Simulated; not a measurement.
# How many bands does the GW gap of Zr2CO2 (MXene monolayer) need?, part 2 of 2

Wanted: a G0W0 gap for Zr2CO2 (MXene monolayer) that is converged in bands and cutoff, or an estimate of the limit.

G0W0 on PBE, plane waves, PAW; PAW set soft_1. Known limits of the many-body steps: not at the basis limit; coarse mesh for a sheet; no spin-orbit coupling.

So far. Step 4 (454 empty bands, screening to 75 eV): Against the run with 9×9×1 mesh, 211 empty bands, screening to 45 eV, PAW set soft_1 files, the gap moves by +0.11 eV.

### Step 5. 834 empty bands, screening to 112.5 eV

input.yaml

```yaml
crystal:
  lattice:
    - [3.3074556946, 0.0, 0.0]
    - [-1.6537278473, 2.8643406534, 0.0]
    - [0.0, 0.0, 32.5]
  atoms:
    - { symbol: C, position: [0.0, 0.0, 0.5] }
    - { symbol: Zr, position: [0.3333333333, 0.6666666667, 0.5430209187] }
    - { symbol: Zr, position: [0.6666666667, 0.3333333333, 0.4569790813] }
    - { symbol: O, position: [0.6666666667, 0.3333333333, 0.5712810253] }
    - { symbol: O, position: [0.3333333333, 0.6666666667, 0.4287189747] }
  periodic: [true, true, false]
kpoints:
  mp_grid: { grid: [9, 9, 1] }
hamiltonian:
  xc: pbe
  pseudopotentials: { kind: paw, paw: { folder: soft_1 } }
scf:
  occupations: { method: fixed }
gw:
  n_empty_bands: 834
  ecut_chi: 112.5
  qp_bands: [v2, c2]
  qp_kpoints: band_edges
  screening: { model: contour_deformation }
```

Launch:

```
$ dft run input.yaml --threads 3 --pin off --max-ram 92160MiB --backend cuda --events-out ev --progress --plain --runs-dir out --devices 1 --max-vram 13GiB
```

Numbers of over 12 decimals in the logs are rounded to 6 here.

The log of the run:

```text
GPUs: using 1 of 1 available (devices: 1).
[...]
GPU FFT provider: cuFFT
GPU libraries: cuBLAS 13.8.2, cuFFT 12.4.0, cuSOLVER 12.3.4
Crystal: 5 atoms, lattice volume = 307.895 Å³
Basis set: ecut = 420 eV, 6121 PW (Γ)
Bands: 25, of which v1, the nominal top of the filled ones, is band 20 counted from 1 (19 counted from 0)
Symmetry: 12 space group operations
[...]
k-points: 12 of 81
[...]
1    22     -2.9916   -11.5488    -4.8277   -17.1329  0.7270    -2.2102    -2.2351  root
[...]
10    19     -7.4281   -19.3899     2.5861   -16.4129  0.6936    -7.8253    -7.8190  root
    10    20     -7.0999   -19.9026     2.6567   -16.8057  0.7059    -7.5476    -7.5400  root
    10    21     -3.3952   -11.4726    -4.5779   -16.7913  0.7302    -2.6314    -2.6544  root
    10    22     -2.2970   -10.7786    -5.3179   -16.8686  0.7156    -1.4968    -1.5250  root
[key lines of the parts left out:]
SCF converged after 10 iterations
Free energy (F): -9759.705775 eV
Fermi energy:    -5.326940 eV
```

It took 3 min on 1 × NVIDIA H100 80GB HBM3 (shared by 6 runs) with 3 threads of AMD EPYC 7R13 (Zen 3), shared host; peak memory 3.7 GiB.

This step gave:

```
bands summed                                 : 854
plane waves in the screening matrix          : 807
G0W0 gap on the mesh                         : 1.931 eV
k of the valence top                         : 0, 0, 0
k of the conduction bottom                   : 0, 0.4444, 0
starting gap on the mesh                     : 0.9867 eV
least direct G0W0 gap on the computed points : 2.876 eV
```

Against the run with 9×9×1 mesh, 454 empty bands, screening to 75 eV, PAW set soft_1 files, the gap moves by +0.07 eV.

### Step 6. Changing the k mesh: 6×6×1 mesh, 211 empty bands, screening to 45 eV, PAW set soft_1 files

A second mesh at equal bands and cutoff isolates the sampling error. Bands and cutoff differ from the step before, so it is read against an earlier run that matches them.

input.yaml: that of step 5 with these lines changed.

```diff
@@ -13,3 +13,3 @@
 kpoints:
-  mp_grid: { grid: [9, 9, 1] }
+  mp_grid: { grid: [6, 6, 1] }
 hamiltonian:
@@ -20,4 +20,4 @@
 gw:
-  n_empty_bands: 834
-  ecut_chi: 112.5
+  n_empty_bands: 211
+  ecut_chi: 45.0
   qp_bands: [v2, c2]
```

The log of the run:

```text
GPUs: using 1 of 1 available (devices: 1).
[...]
GPU FFT provider: cuFFT
GPU libraries: cuBLAS 13.8.2, cuFFT 12.4.0, cuSOLVER 12.3.4
Crystal: 5 atoms, lattice volume = 307.895 Å³
Basis set: ecut = 420 eV, 6121 PW (Γ)
Bands: 25, of which v1, the nominal top of the filled ones, is band 20 counted from 1 (19 counted from 0)
Symmetry: 12 space group operations
[...]
k-points: 7 of 36
[...]
1    22     -2.6429   -11.4782    -4.7644   -17.3509  0.7218    -1.4653    -1.5347  root
[...]
6    19     -7.5495   -20.6304     3.3880   -17.1896  0.6979    -7.6024    -7.6023  root
     6    20     -7.5495   -20.6304     3.3880   -17.1896  0.6979    -7.6024    -7.6023  root
     6    21     -3.1980   -11.3571    -4.6161   -17.0675  0.7316    -2.0397    -2.1037  root
     6    22     -2.2873   -10.3157    -5.1105   -16.4969  0.7207    -1.1512    -1.2165  root
[key lines of the parts left out:]
SCF converged after 10 iterations
Free energy (F): -9759.694385 eV
Fermi energy:    -5.314314 eV
```

It took 21 s on 1 × NVIDIA H100 80GB HBM3 (shared by 6 runs) with 3 threads; peak memory 1.3 GiB; 32 s of CPU time.

Numbers from this step:

```yaml
bands_summed: 231
plane_waves_in_the_screening_matrix: 197
g0w0_gap_on_the_mesh: 1.657 eV
k_of_the_valence_top: 0, 0, 0
k_of_the_conduction_bottom: 0, -0.5, 0
starting_gap_on_the_mesh: 0.9579 eV
least_direct_g0w0_gap_on_the_computed_points: 2.696 eV
```

Against the run with 9×9×1 mesh, 211 empty bands, screening to 45 eV, PAW set soft_1 files, the gap moves by −0.09 eV, while the start moved by −0.03 eV. A band edge is found at another k point on this mesh.

### Step 7. Changing the k mesh: 3×3×1 mesh, 211 empty bands, screening to 45 eV, PAW set soft_1 files

input.yaml: that of step 6 with these lines changed.

```diff
@@ -13,3 +13,3 @@
 kpoints:
-  mp_grid: { grid: [6, 6, 1] }
+  mp_grid: { grid: [3, 3, 1] }
 hamiltonian:
```

The log of the run:

```text
GPUs: using 1 of 1 available (devices: 1).
[...]
GPU FFT provider: cuFFT
GPU libraries: cuBLAS 13.8.2, cuFFT 12.4.0, cuSOLVER 12.3.4
Crystal: 5 atoms, lattice volume = 307.895 Å³
Basis set: ecut = 420 eV, 6121 PW (Γ)
Bands: 25, of which v1, the nominal top of the filled ones, is band 20 counted from 1 (19 counted from 0)
Symmetry: 12 space group operations
[...]
k-points: 3 of 9
[...]
1    21     -4.1478   -11.9333    -3.8845   -16.5435  0.7146    -3.3973    -3.4221  root
     1    22     -2.0219   -10.8003    -5.2890   -17.0842  0.6761    -1.0781    -1.0269  root
     2    19     -7.4861   -20.3790     3.4417   -17.0660  0.6926    -7.3600    -7.3575  root
     2    20     -7.4861   -20.3790     3.4417   -17.0660  0.6926    -7.3600    -7.3575  root
     2    21     -3.1565   -11.3709    -4.7960   -17.0595  0.7090    -2.2216    -2.2639  root
     2    22     -2.2491   -10.2904    -5.2894   -16.4899  0.7044    -1.2914    -1.3391  root
[key lines of the parts left out:]
SCF converged after 10 iterations
Free energy (F): -9759.531442 eV
Fermi energy:    -5.210327 eV
```

Wall time 5.8 s (1 × NVIDIA H100 80GB HBM3 (shared by 6 runs) with 3 threads); peak memory 1.2 GiB; 7.1 s of CPU time.

This step gave:

| Property | Result |
| --- | --- |
| bands summed | 231 |
| plane waves in the screening matrix | 197 |
| G0W0 gap on the mesh | 1.436 eV |
| k of the valence top | 0, 0, 0 |
| k of the conduction bottom | 0, 0.3333, 0 |
| starting gap on the mesh | 1.063 eV |
| least direct G0W0 gap on the computed points | 2.340 eV |

Against the run with 6×6×1 mesh, 211 empty bands, screening to 45 eV, PAW set soft_1 files, the gap moves by −0.22 eV, while the start moved by +0.10 eV. A band edge is found at another k point on this mesh.

### Step 8. Changing the k mesh: 12×12×1 mesh, 211 empty bands, screening to 45 eV, PAW set soft_1 files

input.yaml: that of step 7 with these lines changed.

```diff
@@ -13,3 +13,3 @@
 kpoints:
-  mp_grid: { grid: [3, 3, 1] }
+  mp_grid: { grid: [12, 12, 1] }
 hamiltonian:
```

The log of the run:

```text
GPUs: using 1 of 1 available (devices: 1).
[...]
GPU FFT provider: cuFFT
GPU libraries: cuBLAS 13.8.2, cuFFT 12.4.0, cuSOLVER 12.3.4
Crystal: 5 atoms, lattice volume = 307.895 Å³
Basis set: ecut = 420 eV, 6121 PW (Γ)
Bands: 25, of which v1, the nominal top of the filled ones, is band 20 counted from 1 (19 counted from 0)
Symmetry: 12 space group operations
[...]
k-points: 19 of 144
[...]
1    22     -3.1758   -11.4747    -4.3846   -16.9852  0.7407    -1.9925    -2.0499  root
[...]
17    19     -7.5037   -19.8389     3.1005   -16.6767  0.7023    -7.5654    -7.5653  root
    17    20     -7.2245   -19.8428     3.0397   -16.7243  0.7135    -7.3036    -7.3034  root
    17    21     -3.3110   -11.3932    -4.3667   -16.8686  0.7390    -2.1451    -2.2023  root
    17    22     -2.3290   -10.6726    -4.9549   -16.7522  0.7257    -1.1395    -1.2042  root
[key lines of the parts left out:]
SCF converged after 10 iterations
Free energy (F): -9759.706519 eV
Fermi energy:    -5.328287 eV
```

Run time: 2.4 min. Hardware: 1 × NVIDIA H100 80GB HBM3 (shared by 6 runs) with 3 threads; peak memory 1.7 GiB; 4.3 min of CPU time.

Numbers from this step:

- bands summed: 231
- plane waves in the screening matrix: 197
- G0W0 gap on the mesh: 1.740 eV
- k of the valence top: 0, 0, 0
- k of the conduction bottom: 0, -0.5, 0
- starting gap on the mesh: 0.9666 eV
- least direct G0W0 gap on the computed points: 2.771 eV

Against the run with 3×3×1 mesh, 211 empty bands, screening to 45 eV, PAW set soft_1 files, the gap moves by +0.30 eV, while the start moved by −0.10 eV. A band edge is found at another k point on this mesh.

### Step 9. Convergence and cost

Times are wall times on 1 × NVIDIA H100 80GB HBM3 (shared by 6 runs) with 3 threads of AMD EPYC 7R13 (Zen 3), shared host, good to a factor of about two.

| mesh | files | frequency | bands summed | cutoff (eV) | start (eV) | G0W0 (eV) | time | host memory (GiB) |
| --- | --- | --- | --- | --- | --- | --- | --- | --- |
| 9×9×1 | PAW set soft_1 | contour deformation | 94 | 22.5 | 0.987 | 1.720 | 28 s | 1.2 |
| 9×9×1 | PAW set soft_1 | contour deformation | 231 | 45 | 0.987 | 1.751 | 46 s | 1.5 |
| 9×9×1 | PAW set soft_1 | contour deformation | 474 | 75 | 0.987 | 1.859 | 81 s | 2.3 |
| 9×9×1 | PAW set soft_1 | contour deformation | 854 | 112.5 | 0.987 | 1.931 | 3 min | 3.7 |
| 6×6×1 | PAW set soft_1 | contour deformation | 231 | 45 | 0.958 | 1.657 | 21 s | 1.3 |
| 3×3×1 | PAW set soft_1 | contour deformation | 231 | 45 | 1.063 | 1.436 | 5.8 s | 1.2 |
| 12×12×1 | PAW set soft_1 | contour deformation | 231 | 45 | 0.967 | 1.740 | 2.4 min | 1.7 |

The parts of the quasiparticle energy at the two band edges (eV; QP = start + Σx + Σc − Vxc):

| run | edge | start | Σx | Σc | Vxc | Z | QP |
| --- | --- | --- | --- | --- | --- | --- | --- |
| 94 bands | valence top | -5.33 | -18.53 | 2.16 | -16.80 | 0.75 | -4.89 |
| 94 bands | conduction bottom | -4.34 | -12.40 | -3.03 | -16.60 | 0.76 | -3.17 |
| 231 bands | valence top | -5.33 | -18.53 | 1.91 | -16.80 | 0.74 | -5.15 |
| 231 bands | conduction bottom | -4.34 | -12.40 | -3.25 | -16.60 | 0.75 | -3.40 |
| 474 bands | valence top | -5.33 | -18.53 | 1.63 | -16.80 | 0.73 | -5.42 |
| 474 bands | conduction bottom | -4.34 | -12.40 | -3.42 | -16.60 | 0.74 | -3.56 |
| 854 bands | valence top | -5.33 | -18.53 | 1.43 | -16.80 | 0.73 | -5.62 |
| 854 bands | conduction bottom | -4.34 | -12.40 | -3.55 | -16.60 | 0.74 | -3.69 |

### Step 10. Summary of results

| Quantity | Value |
| --- | --- |
| 94 bands, 22.5 eV | 1.720 eV |
| 231 bands, 45 eV | 1.751 eV |
| 474 bands, 75 eV | 1.859 eV |
| 854 bands, 112.5 eV | 1.931 eV |
| estimated limit in bands and cutoff | 2.02 eV |
| mesh and start | 9×9×1, PBE |

A line in one over the bands through the two highest rungs gives 2.02 eV, +0.09 eV from the top rung; the pair below gives 1.96 eV, so the estimate is still climbing. The rungs stand 0.30 eV (94 bands), 0.27 eV (231 bands), 0.16 eV (474 bands) and 0.09 eV (854 bands) from it. From 94 to 854 bands the gap moves by +0.21 eV while the time grows 6.5-fold. Σc changes by −0.73 eV at the valence top and −0.52 eV at the conduction bottom, so the levels themselves move more than the gap between them. On the 6×6×1 mesh in place of 9×9×1 the gap differs by −0.09 eV, of which −0.03 eV is already in the start. On the 3×3×1 mesh in place of 9×9×1 the gap differs by −0.32 eV, of which +0.08 eV is already in the start. On the 12×12×1 mesh in place of 9×9×1 the gap differs by −0.01 eV, of which −0.02 eV is already in the start. The cheapest rung within 0.1 eV of this estimate is that with 854 bands (3 min). The mesh in the plane is coarse for a sheet; gap and any exciton binding can still move on denser ones. The many-body steps are scalar-relativistic: spin-orbit coupling is not in them.

[Paths, hosts, dates, memory and timing lines, banners, echoed tables and standing remarks are left out of the program output.]

[Logs are printed without paths, hosts, clocks, repeated set-up lines and the standing remarks that a program may print on its own settings, such as how far it seeks lower states.]

[Runs of the session that timed out or met a known fault of the program may be left out.]

[Cells called generated may have been cut or substituted from an entry of the Crystallography Open Database or the Materials Project.]

[Hosts, paths, dates, database ids (printed as entryN), source tags and the programs' standing remarks are cut or masked in the printed files.]
